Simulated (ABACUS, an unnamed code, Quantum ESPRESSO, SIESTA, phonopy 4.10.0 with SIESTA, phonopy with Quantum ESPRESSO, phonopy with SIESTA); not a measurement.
# InH3 (Pm-3m): modes at Γ in several programs, part 2 of 2

Wanted: relaxed cell and Γ modes of InH3 (Pm-3m), from more than one program.

Quantum ESPRESSO 7.5; DFT LDA, plane waves, GBRV ultrasoft pseudopotentials (first level; the others are named where they enter).

So far. Step 2 (A probe with smearing): No gap opens on this mesh, so smearing is kept; the start stands at -8.6 GPa. Step 6 (From forces to phonons, Quantum ESPRESSO LDA (own cell)): The lowest optical mode at Γ lies at 350 cm⁻¹.

The structure was built from a prototype and need not be the compound's stable phase.

## (7) Relaxing the cell, SIESTA LDA SZP

A level has its own equilibrium cell, which is sought here; levels that aren't relaxed below take the first one's cell. Strictly confined atomic orbitals (SZP) keep the basis small; forces then carry an error of the basis and a ripple from the real-space grid.

This step: DFT LDA, numerical atomic orbitals (SZP), PseudoDojo norm-conserving pseudopotentials converted to PSML (SIESTA 5.4.2).

The input, relax.py:

```python
import os
import numpy as np
from ase.io import read, write
from ase.units import Rydberg
from ase.calculators.siesta import Siesta
from ase.calculators.siesta.parameters import Species
from ase.constraints import FixSymmetry
from ase.optimize import BFGS
from ase.filters import FrechetCellFilter

def calculator(label):
    return Siesta(label='siesta', directory=label, command='mpirun -n 2 siesta < PREFIX.fdf > PREFIX.out', xc='PW92', basis_set='SZP',
                  energy_shift=0.01 * Rydberg, mesh_cutoff=800 * Rydberg, spin='non-polarized', pseudo_path=os.path.abspath('pseudo'), symlink_pseudos=True,
                  species=[Species(symbol=e, basis_set='SZP', pseudopotential=e + '.psml') for e in ['In', 'H']],
                  fdf_arguments={'kgrid.MonkhorstPack': ['12 0 0 0.0', '0 12 0 0.0', '0 0 12 0.0'], 'SCF.DM.Tolerance': 1e-6, 'MaxSCFIterations': 200, 'SCF.MustConverge': True,
                                 'ElectronicTemperature': '0.1 eV', 'SCF.Mixer.Weight': 0.2, 'SCF.Mixer.History': 8, 'Diag.ParallelOverK': True,
                                 'Grid.CellSampling': ['0.5 0.5 0.0', '0.5 0.0 0.5', '0.0 0.5 0.5']})

atoms = read('POSCAR')
atoms.set_constraint(FixSymmetry(atoms, symprec=1e-3))
atoms.calc = calculator('relax')
opt = BFGS(FrechetCellFilter(atoms), trajectory='relax.traj')
if not opt.run(fmax=0.002, steps=80):
    raise RuntimeError('relaxation not converged')
print('cell', atoms.cell.cellpar().round(4), 'volume per atom', round(atoms.get_volume() / len(atoms), 4))
```

The input, POSCAR:

```
In H 
 1.0000000000000000
     3.7901710999999985    0.0000000000000000    0.0000000000000000
     0.0000000000000000    3.7901710999999985    0.0000000000000000
     0.0000000000000000    0.0000000000000000    3.7901710999999985
 In  H  
   1   3
Direct
  0.0000000000000000  0.0000000000000000  0.0000000000000000
  0.5000000000000000  0.0000000000000000  0.0000000000000000
  0.0000000000000000  0.5000000000000000  0.0000000000000000
  0.0000000000000000  0.0000000000000000  0.5000000000000000
```

Launch:

```sh
> python relax.py
```

What it wrote:

```text
[clock times left out]
Step          Energy          fmax
BFGS:    0    -1846.840461        0.073768
BFGS:    1    -1846.840691        0.070670
BFGS:    2    -1846.843224        0.001770
cell [ 3.7665  3.7665  3.7665 90.     90.     90.    ] volume per atom 13.358
```

The steps of the relaxation:

```
step  energy less that of the first step (eV)  volume (Å³)
   1                                   0.0000        54.45
   2                                  -0.0002        54.40
   3                                  -0.0028        53.43
```

```
conventional cell, symmetrised  before  after  change
                         a (Å)   3.790  3.766  -0.6 %
                         b (Å)   3.790  3.766  -0.6 %
                         c (Å)   3.790  3.766  -0.6 %
              volume (Å³/atom)   13.61  13.36  -1.9 %
```

The relaxed structure:

```cif
data_structure
_symmetry_space_group_name_H-M 'P 1'
_symmetry_Int_Tables_number 1
_cell_length_a 3.7665
_cell_length_b 3.7665
_cell_length_c 3.7665
_cell_angle_alpha 90.000
_cell_angle_beta 90.000
_cell_angle_gamma 90.000
_cell_volume 53.43
loop_
_atom_site_label
_atom_site_type_symbol
_atom_site_fract_x
_atom_site_fract_y
_atom_site_fract_z
_atom_site_occupancy
In1 In 0.00000 0.00000 0.00000 1
H2 H 0.50000 0.00000 0.00000 1
H3 H 0.00000 0.50000 0.00000 1
H4 H 0.00000 0.00000 0.50000 1
```

Numbers from this step:

```yaml
volume_per_atom: 13.36 Å³
```

Its volume is 1.9 % below that of the first level.

## (8) Forces on displaced atoms, SIESTA LDA SZP (own cell)

The input, forces.py:

```python
import os
import numpy as np
from ase.io import read, write
from ase.units import Rydberg
from ase.calculators.siesta import Siesta
from ase.calculators.siesta.parameters import Species
from glob import glob

def calculator(label):
    return Siesta(label='siesta', directory=label, command='mpirun -n 2 siesta < PREFIX.fdf > PREFIX.out', xc='PW92', basis_set='SZP',
                  energy_shift=0.01 * Rydberg, mesh_cutoff=800 * Rydberg, spin='non-polarized', pseudo_path=os.path.abspath('pseudo'), symlink_pseudos=True,
                  species=[Species(symbol=e, basis_set='SZP', pseudopotential=e + '.psml') for e in ['In', 'H']],
                  fdf_arguments={'kgrid.MonkhorstPack': ['12 0 0 0.0', '0 12 0 0.0', '0 0 12 0.0'], 'SCF.DM.Tolerance': 1e-6, 'MaxSCFIterations': 200, 'SCF.MustConverge': True,
                                 'ElectronicTemperature': '0.1 eV', 'SCF.Mixer.Weight': 0.2, 'SCF.Mixer.History': 8, 'Diag.ParallelOverK': True,
                                 'Grid.CellSampling': ['0.5 0.5 0.0', '0.5 0.0 0.5', '0.0 0.5 0.5']})

forces = []
for name in sorted(glob('POSCAR-*')):
    atoms = read(name, format='vasp')
    atoms.calc = calculator(name.replace('POSCAR', 'disp'))
    forces.append(atoms.get_forces())
    print(name, 'energy', round(atoms.get_potential_energy(), 6), 'eV  largest force', round(float(abs(forces[-1]).max()), 5), 'eV/A', flush=True)
np.save('forces.npy', np.array(forces))
```

The input, POSCAR:

```
In H 
 1.0000000000000000
     3.7664671999999988    0.0000000000000000    0.0000000000000000
     0.0000000000000000    3.7664671999999988    0.0000000000000000
     0.0000000000000000    0.0000000000000000    3.7664671999999988
 In  H  
   1   3
Direct
  0.0000000000000000  0.0000000000000000  0.0000000000000000
  0.4999999999999999  0.0000000000000000  0.0000000000000000
  0.0000000000000000  0.4999999999999999  0.0000000000000000
  0.0000000000000000  0.0000000000000000  0.4999999999999999
```

The input, displace.py:

```python
import phonopy
from phonopy.interface.calculator import read_crystal_structure, write_supercells_with_displacements

cell, info = read_crystal_structure('POSCAR', interface_mode='vasp')
ph = phonopy.Phonopy(cell, supercell_matrix=[1, 1, 1], primitive_matrix='P')
ph.generate_displacements(distance=0.03)
write_supercells_with_displacements('vasp', ph.supercell, ph.supercells_with_displacements)
ph.save('phonopy_disp.yaml')
print(len(ph.supercells_with_displacements), 'displaced supercells of', len(ph.supercell), 'atoms')
```

Launch:

```sh
> python displace.py
> python forces.py
```

What it wrote:

```text
POSCAR-001 energy -1846.825027 eV  largest force 0.22415 eV/A
POSCAR-002 energy -1846.825269 eV  largest force 0.21461 eV/A
```

Worked out from the results:

- net force left over, by displaced cell: 2.10e-4, 1.00e-5 eV/Å

The largest force component is 0.22 eV/Å.

## (9) From forces to phonons, SIESTA LDA SZP (own cell)

The input, phonons.py:

```python
import numpy as np
import phonopy

ph = phonopy.load('phonopy_disp.yaml', produce_fc=False, is_nac=False)
f = np.load('forces.npy')
ph.forces = f - f.mean(axis=1, keepdims=True)
ph.produce_force_constants()
ph.symmetrize_force_constants()
ph.run_qpoints([[0, 0, 0]])
print('THz', np.round(ph.qpoints.frequencies[0], 3))
ph.set_irreps([0, 0, 0], degeneracy_tolerance=0.05)
ph.show_irreps()
```

Launch:

```sh
> python phonons.py
```

What it wrote:

```text
THz [-0.     0.     0.     6.531  6.531  6.531  9.004  9.004  9.004 50.556
 50.556 50.556]

-------------------------------
  Irreducible representations
-------------------------------
q-point: [0. 0. 0.]
Point group: m-3m
Point group at q-point: m-3m

Original rotation matrices:

     1         2         3         4         5         6
 --------  --------  --------  --------  --------  --------
  1  0  0  -1  0  0   0 -1  0   0  1  0  -1  0  0   1  0  0
  0  1  0   0 -1  0   1  0  0  -1  0  0   0 -1  0   0  1  0
  0  0  1   0  0 -1   0  0  1   0  0 -1   0  0  1   0  0 -1

     7         8         9        10        11        12
 --------  --------  --------  --------  --------  --------
  0  1  0   0 -1  0   1  0  0  -1  0  0   0 -1  0   0  1  0
 -1  0  0   1  0  0   0 -1  0   0  1  0  -1  0  0   1  0  0
  0  0  1   0  0 -1   0  0 -1   0  0  1   0  0 -1   0  0  1

    13        14        15        16        17        18
 --------  --------  --------  --------  --------  --------
 -1  0  0   1  0  0   0  1  0   0 -1  0   0  0  1   0  0 -1
  0  1  0   0 -1  0   1  0  0  -1  0  0   1  0  0  -1  0  0
  0  0 -1   0  0  1   0  0 -1   0  0  1   0  1  0   0 -1  0

    19        20        21        22        23        24
 --------  --------  --------  --------  --------  --------
  0  0  1   0  0 -1   0  0  1   0  0 -1   0  0  1   0  0 -1
  0 -1  0   0  1  0  -1  0  0   1  0  0   0  1  0   0 -1  0
  1  0  0  -1  0  0   0 -1  0   0  1  0  -1  0  0   1  0  0

    25        26        27        28        29        30
 --------  --------  --------  --------  --------  --------
  0  0 -1   0  0  1   0  0 -1   0  0  1   0  0 -1   0  0  1
  1  0  0  -1  0  0   0 -1  0   0  1  0  -1  0  0   1  0  0
  0 -1  0   0  1  0  -1  0  0   1  0  0   0  1  0   0 -1  0

    31        32        33        34        35        36
 --------  --------  --------  --------  --------  --------
  0  0 -1   0  0  1   0  1  0   0 -1  0   1  0  0  -1  0  0
[...]
37        38        39        40        41        42
 --------  --------  --------  --------  --------  --------
[...]
43        44        45        46        47        48
 --------  --------  --------  --------  --------  --------
[...]
Transformation matrix:

 1.000  0.000  0.000
 0.000  1.000  0.000
 0.000  0.000  1.000

Rotation matrices after transformation matrix:

     E         i        C4        S4       C4^2       sgh
 --------  --------  --------  --------  --------  --------
[...]
C4        S4       C4^2       sgh       C2        sgd
 --------  --------  --------  --------  --------  --------
[...]
C4^2       sgh       C2        sgd       C3        S6
 --------  --------  --------  --------  --------  --------
[...]
C2        sgd       C3        S6        C4        S4
 --------  --------  --------  --------  --------  --------
[...]
C3        S6        C2        sgd       C3        S6
 --------  --------  --------  --------  --------  --------
[...]
C4        S4        C3        S6        C4        S4
 --------  --------  --------  --------  --------  --------
[...]
0  1  0   0 -1  0   0  0  1   0  0 -1   0  0  1   0  0 -1
  1  0  0  -1  0  0   1  0  0  -1  0  0   0 -1  0   0  1  0

    C3        S6        C2        sgd       C3        S6
 --------  --------  --------  --------  --------  --------
  0 -1  0   0  1  0  -1  0  0   1  0  0   0 -1  0   0  1  0
  0  0  1   0  0 -1   0  0  1   0  0 -1   0  0 -1   0  0  1
 -1  0  0   1  0  0   0  1  0   0 -1  0   1  0  0  -1  0  0

    C2        sgd       C3        S6        C4        S4
 --------  --------  --------  --------  --------  --------
 -1  0  0   1  0  0   0  1  0   0 -1  0   1  0  0  -1  0  0
  0  0 -1   0  0  1   0  0 -1   0  0  1   0  0 -1   0  0  1
  0 -1  0   0  1  0  -1  0  0   1  0  0   0  1  0   0 -1  0

Character table:

  1 (   0.000): T1u
    ( 3,   0.0) ( 3, 180.0) ( 1,   0.0) ( 1, 180.0) ( 1, 180.0) ( 1,   0.0)
    ( 1,   0.0) ( 1, 180.0) ( 1, 180.0) ( 1,   0.0) ( 1, 180.0) ( 1,   0.0)
    ( 1, 180.0) ( 1,   0.0) ( 1, 180.0) ( 1,   0.0) ( 0,   0.0) ( 0,   0.0)
    ( 1, 180.0) ( 1,   0.0) ( 0,   0.0) ( 0,   0.0) ( 1,   0.0) ( 1, 180.0)
    ( 0,   0.0) ( 0,   0.0) ( 1, 180.0) ( 1,   0.0) ( 0,   0.0) ( 0,   0.0)
    ( 1,   0.0) ( 1, 180.0) ( 0,   0.0) ( 0,   0.0) ( 1,   0.0) ( 1, 180.0)
    ( 0,   0.0) ( 0,   0.0) ( 1, 180.0) ( 1,   0.0) ( 0,   0.0) ( 0,   0.0)
    ( 1, 180.0) ( 1,   0.0) ( 0,   0.0) ( 0,   0.0) ( 1,   0.0) ( 1, 180.0)

  4 (   6.531): T1u
    ( 3,   0.0) ( 3, 180.0) ( 1,   0.0) ( 1, 180.0) ( 1, 180.0) ( 1,   0.0)
    ( 1,   0.0) ( 1, 180.0) ( 1, 180.0) ( 1,   0.0) ( 1, 180.0) ( 1,   0.0)
    ( 1, 180.0) ( 1,   0.0) ( 1, 180.0) ( 1,   0.0) ( 0,   0.0) ( 0,   0.0)
    ( 1, 180.0) ( 1,   0.0) ( 0,   0.0) ( 0,   0.0) ( 1,   0.0) ( 1, 180.0)
    ( 0,   0.0) ( 0,   0.0) ( 1, 180.0) ( 1,   0.0) ( 0,   0.0) ( 0,   0.0)
    ( 1,   0.0) ( 1, 180.0) ( 0,   0.0) ( 0,   0.0) ( 1,   0.0) ( 1, 180.0)
    ( 0,   0.0) ( 0,   0.0) ( 1, 180.0) ( 1,   0.0) ( 0,   0.0) ( 0,   0.0)
    ( 1, 180.0) ( 1,   0.0) ( 0,   0.0) ( 0,   0.0) ( 1,   0.0) ( 1, 180.0)

  7 (   9.004): T2u
[...]
10 (  50.556): T1u
    ( 3,   0.0) ( 3, 180.0) ( 1,   0.0) ( 1, 180.0) ( 1, 180.0) ( 1,   0.0)
    ( 1,   0.0) ( 1, 180.0) ( 1, 180.0) ( 1,   0.0) ( 1, 180.0) ( 1,   0.0)
    ( 1, 180.0) ( 1,   0.0) ( 1, 180.0) ( 1,   0.0) ( 0,   0.0) ( 0,   0.0)
    ( 1, 180.0) ( 1,   0.0) ( 0,   0.0) ( 0,   0.0) ( 1,   0.0) ( 1, 180.0)
    ( 0,   0.0) ( 0,   0.0) ( 1, 180.0) ( 1,   0.0) ( 0,   0.0) ( 0,   0.0)
    ( 1,   0.0) ( 1, 180.0) ( 0,   0.0) ( 0,   0.0) ( 1,   0.0) ( 1, 180.0)
    ( 0,   0.0) ( 0,   0.0) ( 1, 180.0) ( 1,   0.0) ( 0,   0.0) ( 0,   0.0)
    ( 1, 180.0) ( 1,   0.0) ( 0,   0.0) ( 0,   0.0) ( 1,   0.0) ( 1, 180.0)
```

Numbers from this step:

| Quantity | Value |
| --- | --- |
| highest optical zone-centre mode (no LO-TO term) | 1686 cm⁻¹ |
| lowest optical zone-centre mode | 217.8 cm⁻¹ |

No LO-TO term; unit eigenvectors of the mass-weighted matrix. The modes at Γ (shares of kinetic energy by element, %):

```
mode  frequency (cm⁻¹)  symmetry  In %  H %
   1               0.0       T1u    97    3
   2               0.0       T1u    97    3
   3               0.0       T1u    97    3
   4             217.8       T1u     2   98
   5             217.8       T1u     2   98
   6             217.8       T1u     2   98
   7             300.3       T2u     0  100
   8             300.3       T2u     0  100
   9             300.3       T2u     0  100
  10            1686.4       T1u     0  100
  11            1686.4       T1u     0  100
  12            1686.4       T1u     0  100
```

Displacements in mode 6 (217.8 cm⁻¹), the largest set to 1:
```
In1  0.00  0.01 -0.02
H2   0.05 -0.52  1.00
H3   0.20 -0.13  1.00
H4   0.20 -0.52  0.26
```

Displacements in mode 10 (1686.4 cm⁻¹), the largest set to 1:
```
In1  0.00  0.00 -0.01
H2   0.00  0.09 -0.13
H3   0.00 -0.68 -0.13
H4   0.00  0.09  1.00
```

The highest optical mode goes from 1561 cm⁻¹ in the first level to 1686 cm⁻¹, in a cell 1.9 % smaller, which alone would push it that way.

## (10) Side by side: Quantum ESPRESSO LDA GBRV ultrasoft 40 (own cell) and SIESTA LDA SZP (own cell)

Both runs label their modes, so like is set beside like.

Worked out from the results:

```yaml
root_mean_square_difference: 126.8 cm⁻¹
largest_difference: 132.1 cm⁻¹
```

Optical modes, paired by symmetry label. Frequencies side by side, by row:

```
q (reciprocal lattice)  mode  Quantum ESPRESSO LDA GBRV ultrasoft 40 (own cell) (cm⁻¹)  SIESTA LDA SZP (own cell) (cm⁻¹)
                 0 0 0     4                                                     349.9                             217.8
                 0 0 0     5                                                     349.9                             217.8
                 0 0 0     6                                                     349.9                             217.8
                 0 0 0     7                                                     422.7                             300.3
                 0 0 0     8                                                     422.7                             300.3
                 0 0 0     9                                                     422.7                             300.3
                 0 0 0    10                                                      1561                              1686
                 0 0 0    11                                                      1561                              1686
                 0 0 0    12                                                      1561                              1686
```

The largest difference on the solved modes is 132.1 cm⁻¹, 8.5 % of the first level's highest frequency, on a mode that goes from 350 to 218 cm⁻¹. With one functional a miss of this size is no scatter between programs: it points to the atomic-orbital basis or the pseudopotentials of the second run.

## (11) All levels side by side

Results are set side by side.

Optical modes at the zone centre, no LO-TO term. Levels:

```
                                            level  volume (Å³/atom)  highest (cm⁻¹)  median (cm⁻¹)  lowest optical (cm⁻¹)  imaginary modes
Quantum ESPRESSO LDA GBRV ultrasoft 40 (own cell)             13.61            1561          422.7                  349.9                0
                        SIESTA LDA SZP (own cell)             13.36            1686          300.3                  217.8                0
```

The highest mode spans 1560.7 to 1686.4 cm⁻¹ over the rows.

## (12) Summary of results

- space group after relaxation: Pm-3m
- highest and lowest optical mode, Quantum ESPRESSO LDA GBRV ultrasoft 40 (own cell): 1561 and 350 cm⁻¹
- highest and lowest optical mode, SIESTA LDA SZP (own cell): 1686 and 218 cm⁻¹
- highest optical zone-centre mode (no LO-TO term) (first level): 1561 cm⁻¹

What this shows: With Quantum ESPRESSO LDA the optical modes of InH3 at the zone centre run from 350 to 1561 cm⁻¹, so it is stable at Γ. Each in its own relaxed cell, SIESTA LDA SZP misses Quantum ESPRESSO LDA GBRV ultrasoft 40 by 8.1 % of its highest frequency (root mean square). The levels ran on unlike k meshes (10×10×10 and 12×12×12), which enters the differences in a metal. No phonons were obtained from ABACUS LDA. No row of the table has an imaginary mode at the zone centre; other wavevectors were not solved. These are harmonic frequencies at zero temperature: anharmonic shifts and linewidths and thermal expansion are left out. In a metal the frequencies hang on the k mesh and the smearing, most of all near Kohn anomalies. The unnamed code's run uses PAW files made for PBE under another functional. The structure is a hypothetical one, built on a prototype. The electrons are smeared by 0.1 eV in the forces, which acts like an electron temperature; in a metal or semimetal, modes can move by several per cent with it and with the k mesh.

[Host names and launcher messages were left out of these logs when they were recorded.]

[Logs are printed without paths, hosts, clocks, repeated set-up lines and the standing remarks that a program may print on its own settings, such as how far it seeks lower states.]

[Hosts, paths, dates, database ids (printed as entryN), source tags and the programs' standing remarks are cut or masked in the printed files.]
